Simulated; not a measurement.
**Simulated STM of Pb(100)-c(2x2)-N, bridge site**

Wanted: filled- and empty-state images of Pb(100)-c(2x2)-N, bridge site.

Method: plane-wave DFT, PBE, built-in PAW, in the first sound run; inputs show where later runs differ.

**1. The starting structure**

The cell holds 9 atoms: 8 Pb and 1 N. Its edges and angles: a = 4.950 Å, b = 4.950 Å, c = 25.779 Å, α = 90.0°, β = 90.0°, γ = 90.0°. Vacuum lies along c.

**2. Relaxation**

The structure is relaxed first, because levels and dipoles at a surface follow the positions of the outer atoms.

Contents of input.yaml:

```yaml
crystal:
  lattice:
    - [4.95, 0.0, 0.0]
    - [0.0, 4.95, 0.0]
    - [0.0, 0.0, 25.7794162949]
  atoms:
    - { symbol: Pb, position: [0.0, 0.5, 0.3297204212] }
    - { symbol: Pb, position: [0.5, 0.0, 0.3297204212] }
    - { symbol: Pb, position: [0.0, 0.0, 0.4257272498] }
    - { symbol: Pb, position: [0.5, 0.5, 0.4257272498] }
    - { symbol: Pb, position: [0.0, 0.5, 0.5217340783] }
    - { symbol: Pb, position: [0.5, 0.0, 0.5217340783] }
    - { symbol: Pb, position: [0.0, 0.0, 0.6177409068] }
    - { symbol: Pb, position: [0.5, 0.5, 0.6177409068] }
    - { symbol: "N", position: [0.25, 0.75, 0.6702795788] }
kpoints:
  mp_grid: { grid: [6, 6, 1] }
hamiltonian:
  xc: pbe
scf:
  occupations: { method: fermi_dirac, width: 0.1 }
  convergence: { dr2_threshold: 1.0e-08 }
efield:
  axis: 3
  dipole_correction: true
  ramp_position: 0.97
  ramp_width: 0.06
relax:
  f_tol: 0.015
  max_steps: 90
  constraints: [{ sites: [0, 1, 2, 3] }]
output:
  write_potential: true
  write_density: true
  volumetric_format: npy
```

The run is started by

```
> dft run input.yaml --threads 4 --pin off --max-ram 6144MiB --backend cpu --events-out ev --progress --plain --runs-dir out
```

Numbers of over 12 decimals in the logs are rounded to 6 here.

Output:

```text
Engine: dft, x86_64-unknown-linux-gnu
Pseudopotentials: kind: paw
Pseudopotential: Pb, paw, valence charge 14, recommended cutoff 420 eV (normal), Pb.paw
Pseudopotential: N, paw, valence charge 5, recommended cutoff 420 eV (normal), N.paw
Functional definition: PBE
  parameter kappa = 0.804
  parameter beta = 0.066725
  exchange = pbe_x(kappa = kappa, mu = beta*pi^2/3)
  correlation = pbe_c(beta = beta)
Crystal: 9 atoms, lattice volume = 631.660 Å³
Basis set: ecut = 420 eV, 12387 PW (Γ), exchange–correlation on 72×72×360 points (8 copies of the dense FFT grid, shifted against one another)
Bands: 71, of which v1, the nominal top of the filled ones, is band 59 counted from 1 (58 counted from 0)
Symmetry: 4 space group operations
Space group: Cmm2 (ITA 35), of the structure as read, at distance tolerance 8.6e-5 Å
k-points: 13 of 36
Non-local potential: Pb, projectors of the file, l = 0: 2, l = 1: 2, l = 2: 2, l = 3: 2
Non-local potential: N, projectors of the file, l = 0: 2, l = 1: 2, l = 2: 1
PAW form: soft (Blöchl's): semilocal exchange-correlation on the pseudo side does not see the compensation charge
PAW one-centre angular grid: Pb, 590 points (default); XC on 64 Gauss nodes
PAW one-centre angular grid: N, 110 points (default); XC on 64 Gauss nodes
Initial density: superposition of atomic densities (neutral atoms: chi_scale 0, normalization atom), corrected by the library's trained network
Initial wavefunctions: pseudopotential atomic-orbital guess
Functional: x = pbe(κ = 0.804, μ = 0.219515), c = pbe(β = 0.066725)
SCF iter   1: F=—  HF=-95631.402374 eV  |F-HF|=—  |Δ(HF+E_count)|=         —  Δρ=1.44e-3  dr2=1.41e-1  ethr=1.77e-3  p=-0.297 e·Å  D=-8.51e-2 V/Å  ΔV_dip=2.19 eV  dr2_dipole=4.91e-2  V_vac-E_F(+/−)=5.85/3.65 eV  ⟨swp⟩=9.2  Hψ=4057  notcnv=0  defer=4
efield: sawtooth ramp at fractional position 0.9700 (set: `efield.ramp_position`, or a place that a band, a saddle search or an elastic batch's reference lends), width 0.0600; the density the first Hamiltonian is built on has a dipole p = -0.297 e·Å; the dipole correction subtracts the counter field D = -8.51e-2 V/Å, which shifts the + side's vacuum level by +2.19 eV against the − side's; the planar-averaged density in the ramp window peaks in size at 9.7e-6 e/Å³
preconditioner: auto → LDOS  [metal: Δε(μ)=0.052 eV  Ē_g=15.402 eV  σ=0.100 eV  W_gap=0.13  n_scr=104 (ndim 8)  ℏωp=16.0 eV  f_vac=0.548  D(μ)=5.04/eV (n_scr^D=8)  β→1.0]
SCF iter   2: F=—  HF=-95631.399347 eV  |F-HF|=—  |Δ(HF+E_count)|=   3.03e-3  Δρ=6.70e-4  dr2=4.48e-3  ethr=1.20e-4  p=-0.287 e·Å  D=-8.23e-2 V/Å  ΔV_dip=2.12 eV  dr2_dipole=1.22e-4  V_vac-E_F(+/−)=5.87/3.75 eV  ⟨swp⟩=2.8  Hψ=1852  notcnv=0  defer=6
SCF iter   3: F=—  HF=-95631.399346 eV  |F-HF|=—  |Δ(HF+E_count)|=   7.30e-7  Δρ=3.98e-4  dr2=1.77e-3  ethr=3.83e-6  p=-0.284 e·Å  D=-8.14e-2 V/Å  ΔV_dip=2.10 eV  dr2_dipole=2.40e-5  V_vac-E_F(+/−)=5.85/3.75 eV  ⟨swp⟩=2.1  Hψ=1705  notcnv=0  defer=6
SCF iter   4: F=—  HF=-95631.398921 eV  |F-HF|=—  |Δ(HF+E_count)|=   4.25e-4  Δρ=7.10e-5  dr2=6.34e-5  ethr=1.51e-6  p=-0.283 e·Å  D=-8.10e-2 V/Å  ΔV_dip=2.09 eV  dr2_dipole=1.63e-6  V_vac-E_F(+/−)=5.85/3.76 eV  ⟨swp⟩=2.0  Hψ=1501  notcnv=0  defer=6
SCF iter   5: F=—  HF=-95631.398965 eV  |F-HF|=—  |Δ(HF+E_count)|=   4.39e-5  Δρ=2.62e-5  dr2=9.56e-6  ethr=5.42e-8  p=-0.282 e·Å  D=-8.07e-2 V/Å  ΔV_dip=2.08 eV  dr2_dipole=2.12e-8  V_vac-E_F(+/−)=5.85/3.77 eV  ⟨swp⟩=2.5  Hψ=1803  notcnv=0  defer=6
SCF iter   6: F=—  HF=-95631.399029 eV  |F-HF|=—  |Δ(HF+E_count)|=   6.39e-5  Δρ=6.78e-6  dr2=8.45e-7  ethr=8.17e-9  p=-0.281 e·Å  D=-8.06e-2 V/Å  ΔV_dip=2.08 eV  dr2_dipole=2.87e-7  V_vac-E_F(+/−)=5.85/3.77 eV  ⟨swp⟩=2.0  Hψ=1636  notcnv=0  defer=6
SCF iter   7: F=—  HF=-95631.399029 eV  |F-HF|=—  |Δ(HF+E_count)|=   6.55e-8  Δρ=2.57e-6  dr2=8.13e-8  ethr=7.22e-10  p=-0.281 e·Å  D=-8.06e-2 V/Å  ΔV_dip=2.08 eV  dr2_dipole=4.59e-9  V_vac-E_F(+/−)=5.85/3.77 eV  ⟨swp⟩=2.0  Hψ=1676  notcnv=0  defer=6
SCF iter   8: F=-95631.399029 eV  HF=-95631.399029 eV  |F-HF|=3.22e-8  |Δ(HF+E_count)|=   4.18e-9  Δρ=8.28e-7  dr2=8.26e-9  ethr=8.55e-12  p=-0.281 e·Å  D=-8.06e-2 V/Å  ΔV_dip=2.08 eV  dr2_dipole=1.52e-9  V_vac-E_F(+/−)=5.85/3.77 eV  ⟨swp⟩=10.9  Hψ=7241  notcnv=0
SCF 1 converged in 8 iterations: F = -95631.399029 eV  dr2 = 8.26e-9
  greatest PAW one-centre occupation: 0.979 electrons in one spin orbital (limit 2), on the Pb atom at site 7 (counted from 0), in its partial waves of l = 2
relax step   1: F+E_penalty+E_count = -95631.39902916 eV  Δ(F+E_penalty+E_count) = +0.000e0 eV  max|allowed force component| = 1.036e0 eV/Å  Δτ_max = 0.0000 Å  (8 SCF iters, accepted)
Initial density: handed on by an earlier stage of this run
Initial wavefunctions: those handed on with the density
iter 1 solved again at ethr=2.01e-4 eV; its pass at ethr=3.10e-3 eV (dr2=2.35e-1 eV) is discarded
SCF iter   1: F=—  HF=-95631.634636 eV  |F-HF|=—  |Δ(HF+E_count)|=         —  Δρ=5.36e-3  dr2=2.37e-1  ethr=2.01e-4  p=-0.281 e·Å  D=-8.06e-2 V/Å  ΔV_dip=2.08 eV  dr2_dipole=9.51e-4  V_vac-E_F(+/−)=5.86/3.78 eV  ⟨swp⟩=1.5  Hψ=4176  notcnv=0  defer=5
efield: sawtooth ramp at fractional position 0.9700 (set: `efield.ramp_position`, or a place that a band, a saddle search or an elastic batch's reference lends), width 0.0600; the density the first Hamiltonian is built on has a dipole p = -0.281 e·Å; the dipole correction subtracts the counter field D = -8.06e-2 V/Å, which shifts the + side's vacuum level by +2.08 eV against the − side's; the planar-averaged density in the ramp window peaks in size at 3.2e-7 e/Å³
preconditioner: auto → LDOS  [metal: Δε(μ)=0.088 eV  Ē_g=15.399 eV  σ=0.100 eV  W_gap=0.21  n_scr=104 (ndim 8)  ℏωp=16.0 eV  f_vac=0.541  D(μ)=4.86/eV (n_scr^D=8)  β→1.0]
SCF iter   2: F=—  HF=-95631.603912 eV  |F-HF|=—  |Δ(HF+E_count)|=   3.07e-2  Δρ=2.57e-3  dr2=4.51e-2  ethr=2.01e-4  p=-0.240 e·Å  D=-6.86e-2 V/Å  ΔV_dip=1.77 eV  dr2_dipole=4.91e-4  V_vac-E_F(+/−)=5.57/3.80 eV  ⟨swp⟩=2.1  Hψ=1825  notcnv=0  defer=5
SCF iter   3: F=—  HF=-95631.597541 eV  |F-HF|=—  |Δ(HF+E_count)|=   6.37e-3  Δρ=7.89e-4  dr2=6.11e-3  ethr=3.85e-5  p=-0.242 e·Å  D=-6.93e-2 V/Å  ΔV_dip=1.79 eV  dr2_dipole=2.90e-4  V_vac-E_F(+/−)=5.58/3.80 eV  ⟨swp⟩=2.2  Hψ=1802  notcnv=0  defer=5
SCF iter   4: F=—  HF=-95631.596740 eV  |F-HF|=—  |Δ(HF+E_count)|=   8.00e-4  Δρ=2.07e-4  dr2=6.03e-4  ethr=5.22e-6  p=-0.241 e·Å  D=-6.89e-2 V/Å  ΔV_dip=1.78 eV  dr2_dipole=9.31e-5  V_vac-E_F(+/−)=5.57/3.80 eV  ⟨swp⟩=2.0  Hψ=1670  notcnv=0  defer=5
[...]
SCF iter   6: F=—  HF=-95631.636188 eV  |F-HF|=—  |Δ(HF+E_count)|=   8.57e-5  Δρ=1.34e-5  dr2=1.75e-6  ethr=1.91e-8  p=-0.227 e·Å  D=-6.50e-2 V/Å  ΔV_dip=1.68 eV  dr2_dipole=1.68e-10  V_vac-E_F(+/−)=5.50/3.82 eV  ⟨swp⟩=2.0  Hψ=1692  notcnv=0  defer=6
SCF iter   7: F=—  HF=-95631.636249 eV  |F-HF|=—  |Δ(HF+E_count)|=   6.01e-5  Δρ=2.74e-6  dr2=4.30e-8  ethr=1.50e-9  p=-0.227 e·Å  D=-6.50e-2 V/Å  ΔV_dip=1.68 eV  dr2_dipole=2.63e-9  V_vac-E_F(+/−)=5.50/3.82 eV  ⟨swp⟩=2.2  Hψ=1688  notcnv=0  defer=6
SCF iter   8: F=-95631.636249 eV  HF=-95631.636249 eV  |F-HF|=2.59e-8  |Δ(HF+E_count)|=   3.78e-7  Δρ=7.52e-7  dr2=4.42e-9  ethr=8.55e-12  p=-0.227 e·Å  D=-6.50e-2 V/Å  ΔV_dip=1.68 eV  dr2_dipole=1.21e-10  V_vac-E_F(+/−)=5.50/3.82 eV  ⟨swp⟩=10.8  Hψ=6884  notcnv=0
SCF 3 converged in 8 iterations: F = -95631.636249 eV  dr2 = 4.42e-9
relax step   3: F+E_penalty+E_count = -95631.63624895 eV  Δ(F+E_penalty+E_count) = -3.930e-2 eV  max|allowed force component| = 7.714e-2 eV/Å  Δτ_max = 0.1926 Å  (8 SCF iters, accepted)
SCF iter   1: F=—  HF=-95631.646610 eV  |F-HF|=—  |Δ(HF+E_count)|=         —  Δρ=1.96e-3  dr2=3.21e-2  ethr=1.51e-4  p=-0.227 e·Å  D=-6.50e-2 V/Å  ΔV_dip=1.68 eV  dr2_dipole=4.06e-3  V_vac-E_F(+/−)=5.49/3.81 eV  ⟨swp⟩=4.8  Hψ=2648  notcnv=0  defer=6
efield: sawtooth ramp at fractional position 0.9700 (set: `efield.ramp_position`, or a place that a band, a saddle search or an elastic batch's reference lends), width 0.0600; the density the first Hamiltonian is built on has a dipole p = -0.227 e·Å; the dipole correction subtracts the counter field D = -6.50e-2 V/Å, which shifts the + side's vacuum level by +1.68 eV against the − side's; the planar-averaged density in the ramp window peaks in size at 4.2e-7 e/Å³
preconditioner: auto → LDOS  [metal: Δε(μ)=0.069 eV  Ē_g=15.342 eV  σ=0.100 eV  W_gap=0.17  n_scr=104 (ndim 8)  ℏωp=16.0 eV  f_vac=0.533  D(μ)=4.78/eV (n_scr^D=8)  β→1.0]
SCF iter   2: F=—  HF=-95631.643295 eV  |F-HF|=—  |Δ(HF+E_count)|=   3.32e-3  Δρ=1.16e-3  dr2=1.31e-2  ethr=2.74e-5  p=-0.230 e·Å  D=-6.59e-2 V/Å  ΔV_dip=1.70 eV  dr2_dipole=4.59e-4  V_vac-E_F(+/−)=5.53/3.83 eV  ⟨swp⟩=2.1  Hψ=1888  notcnv=0  defer=6
SCF iter   3: F=—  HF=-95631.640353 eV  |F-HF|=—  |Δ(HF+E_count)|=   2.94e-3  Δρ=2.67e-4  dr2=6.98e-4  ethr=1.12e-5  p=-0.228 e·Å  D=-6.52e-2 V/Å  ΔV_dip=1.68 eV  dr2_dipole=4.44e-5  V_vac-E_F(+/−)=5.51/3.83 eV  ⟨swp⟩=2.0  Hψ=1688  notcnv=0  defer=6
SCF iter   4: F=—  HF=-95631.640235 eV  |F-HF|=—  |Δ(HF+E_count)|=   1.19e-4  Δρ=6.19e-5  dr2=5.43e-5  ethr=5.97e-7  p=-0.228 e·Å  D=-6.53e-2 V/Å  ΔV_dip=1.68 eV  dr2_dipole=1.57e-5  V_vac-E_F(+/−)=5.51/3.83 eV  ⟨swp⟩=2.0  Hψ=1681  notcnv=0  defer=6
SCF iter   5: F=—  HF=-95631.640296 eV  |F-HF|=—  |Δ(HF+E_count)|=   6.15e-5  Δρ=3.06e-5  dr2=9.00e-6  ethr=4.64e-8  p=-0.228 e·Å  D=-6.53e-2 V/Å  ΔV_dip=1.68 eV  dr2_dipole=1.19e-6  V_vac-E_F(+/−)=5.51/3.83 eV  ⟨swp⟩=2.0  Hψ=1704  notcnv=0  defer=6
SCF iter   6: F=—  HF=-95631.640354 eV  |F-HF|=—  |Δ(HF+E_count)|=   5.75e-5  Δρ=5.20e-6  dr2=1.97e-7  ethr=7.70e-9  p=-0.228 e·Å  D=-6.53e-2 V/Å  ΔV_dip=1.68 eV  dr2_dipole=2.41e-9  V_vac-E_F(+/−)=5.51/3.83 eV  ⟨swp⟩=2.0  Hψ=1674  notcnv=0  defer=6
SCF iter   7: F=—  HF=-95631.640354 eV  |F-HF|=—  |Δ(HF+E_count)|=   5.03e-7  Δρ=1.62e-6  dr2=2.08e-8  ethr=1.69e-10  p=-0.228 e·Å  D=-6.53e-2 V/Å  ΔV_dip=1.68 eV  dr2_dipole=5.12e-12  V_vac-E_F(+/−)=5.51/3.83 eV  ⟨swp⟩=2.2  Hψ=1704  notcnv=0  defer=6
SCF iter   8: F=-95631.640355 eV  HF=-95631.640355 eV  |F-HF|=4.99e-9  |Δ(HF+E_count)|=   2.00e-7  Δρ=4.66e-7  dr2=2.12e-9  ethr=8.55e-12  p=-0.228 e·Å  D=-6.53e-2 V/Å  ΔV_dip=1.68 eV  dr2_dipole=2.52e-10  V_vac-E_F(+/−)=5.51/3.83 eV  ⟨swp⟩=9.8  Hψ=6202  notcnv=0
SCF 4 converged in 8 iterations: F = -95631.640355 eV  dr2 = 2.12e-9
relax step   4: F+E_penalty+E_count = -95631.64035460 eV  Δ(F+E_penalty+E_count) = -4.106e-3 eV  max|allowed force component| = 1.219e-2 eV/Å  Δτ_max = 0.0800 Å  (8 SCF iters, accepted)
NSCF: frozen V_eff on 13 k-points
the search or the solves at the SCF's close seem to have found levels that the self-consistency loop had missed (the run counts 1). By its estimate they hold under 1e-12 electrons; where the run keeps them, the occupations were computed again with them
WARN: The output density's exchange-correlation potential varies sharply where the density is thin. Do not read a vacuum level from v_tot or v_xc, or from such a field of the output density. On a cell that repeats whose density bears no net charge and no dipole along the vacuum's axis use v_es (v_loc + v_h of the components); under efield.dipole_correction with no amplitude use v_es + v_field, which holds any externa [...]
SCF converged after 8 iterations
Free energy (F): -95631.640355 eV
Harris-Foulkes:  -95631.640355 eV  (|F-HF|=4.99e-9)
Internal energy: -95631.480289 eV  (E = F + TS)
E sigma→0 (E₀):  -95631.560322 eV
Entropy (-TS):   -0.160066 eV (-17.785 meV/atom)
Fermi energy:    1.462871 eV
Dipole field:    D = -0.065324 V/Å  (p = -0.228030 e·Å, saw-weighted, corrected)
Work function:   Φ+ = 5.5111 eV   Φ− = 3.8271 eV
Levels:          The Fermi level and band energies are counted from a zero that moves with the ramp; work functions are not
--- Per-component energies (eV) ---
  E_band       = -1367.118127
  E_kinetic    = 2430.671871
  E_local      = -83327.905782  (includes V_loc(G=0)·N_el)
  E_nonlocal   = 2843.952803
  E_hartree    = 40257.109252
  E_xc         = -1819.969036
  E_vxc        = -1127.594397  (∫ρ·V_xc dr)
  E_paw        = -83372.209367  (= ΣΔE_a)
  E_vpaw       = -2698.058989  (= ΣTr[D̂ρ^β])
  E_aug_tail   = 0.000472  (compensation charges beyond the density's cutoff)
  E_efield     = 0.007448  (sawtooth field / dipole correction)
  E_vefield    = -2.405098  (∫n·V_field dr)
  E_ewald      = 27356.862050
  E_smearing   = -0.160066  (= −TS)
  E_closure    = -0.000000  (closes the sum)
  Σ components = -95631.640355   (vs F -95631.640355, Δ=0.00e0)
--- Forces (eV/Å), atoms counted from 1 ---
  atom   1  Pb     0.04762069     0.04762069    -0.01807363
  atom   2  Pb    -0.04762069    -0.04762069    -0.01807363
  atom   3  Pb     0.04414590    -0.04414590     0.01140034
  atom   4  Pb    -0.04414590     0.04414590     0.01140034
  atom   5  Pb     0.00554547     0.00554547     0.00537902
  atom   6  Pb    -0.00554547    -0.00554547     0.00537902
  atom   7  Pb    -0.00133486     0.00133486     0.00739178
  atom   8  Pb     0.00133486    -0.00133486     0.00739178
  atom   9  N     -0.00000000     0.00000000    -0.01219147
  max |Σ_I F_I| component: 3.56e-6 eV/Å
--- Band table (eV; the first three rows and the last of 13) ---
  k-point 0: bands = [... 55 lower, 0.4398, 0.4959, 1.1240, 1.2679, 2.2098, 2.4562, 2.4865, 2.5093, ... 8 higher]
  k-point 1: bands = [... 55 lower, 0.4893, 0.6194, 1.1669, 1.2889, 1.7151, 2.5284, 2.9983, 3.0868, ... 8 higher]
  k-point 2: bands = [... 55 lower, 0.5439, 0.9609, 1.1258, 1.5081, 1.9190, 2.0332, 2.1411, 2.5321, ... 8 higher]
  k-point 12: bands = [... 55 lower, -0.7803, -0.4151, 0.5931, 1.5161, 1.8687, 2.7293, 2.9016, 3.5495, ... 8 higher]
--- Relaxed structure (4 steps of the walk, 4 accepted, 0 SCFs on fresh bases) ---
  F+E_penalty+E_count = -95631.64035460 eV   max|allowed force component| = 1.219e-2 eV/Å
  atoms:
    - { symbol: Pb, position: [0.0, 0.500000, 0.329720] }
    - { symbol: Pb, position: [0.500000, 0.0, 0.329720] }
    - { symbol: Pb, position: [0.0, 0.0, 0.425727] }
    - { symbol: Pb, position: [0.500000, 0.500000, 0.425727] }
    - { symbol: Pb, position: [0.00545714, 0.505457, 0.525772] }
    - { symbol: Pb, position: [0.494543, -0.00545714, 0.525772] }
    - { symbol: Pb, position: [-0.000417773, 0.000417773, 0.635088] }
    - { symbol: Pb, position: [0.500418, 0.499582, 0.635088] }
    - { symbol: N, position: [0.250000, 0.75, 0.681268] }
```

Run time: 26 s. Hardware: 4 threads of Intel Xeon 6975P-C (Granite Rapids), shared host; peak memory 1.4 GiB; 98 s of CPU time.

This run has no spin polarisation although its electron count is odd.

Step by step:

```tsv
step	energy less that of the first step (eV)	largest force component (eV/Å)
1	0.0000	1.0362
2	-0.1979	0.1847
3	-0.2372	0.0771
4	-0.2413	0.0122
```

Forces are held to the 4 operations that the run works with; a distortion that breaks them can't arise in this run.

The atoms that moved most (Å):

```tsv
atom	dx	dy	dz	length
Pb7	-0.002	0.002	0.447	0.447
Pb8	0.002	-0.002	0.447	0.447
N9	0.000	0.000	0.283	0.283
Pb6	-0.027	-0.027	0.104	0.111
Pb5	0.027	0.027	0.104	0.111
```

This step gave:

| Quantity | Value |
| --- | --- |
| energy at zero smearing | -95631.5603 eV |
| work function, upper face | 5.511 eV |
| work function, lower face | 3.827 eV |
| dipole along the normal | -0.2280 e·Å |
| step between the vacuum levels | 1.684 eV |

The relaxation took 4 steps and lowered the energy by 0.24 eV; the largest force on the free atoms ends at 0.012 eV/Å.

The work function of the upper face is 5.51 eV.

(Part 1 of 3 ends here.)

[Logs are printed without paths, hosts, clocks, repeated set-up lines and the standing remarks that a program may print on its own settings, such as how far it seeks lower states.]

[Hosts, paths, dates, database ids (printed as entryN), source tags and the programs' standing remarks are cut or masked in the printed files.]
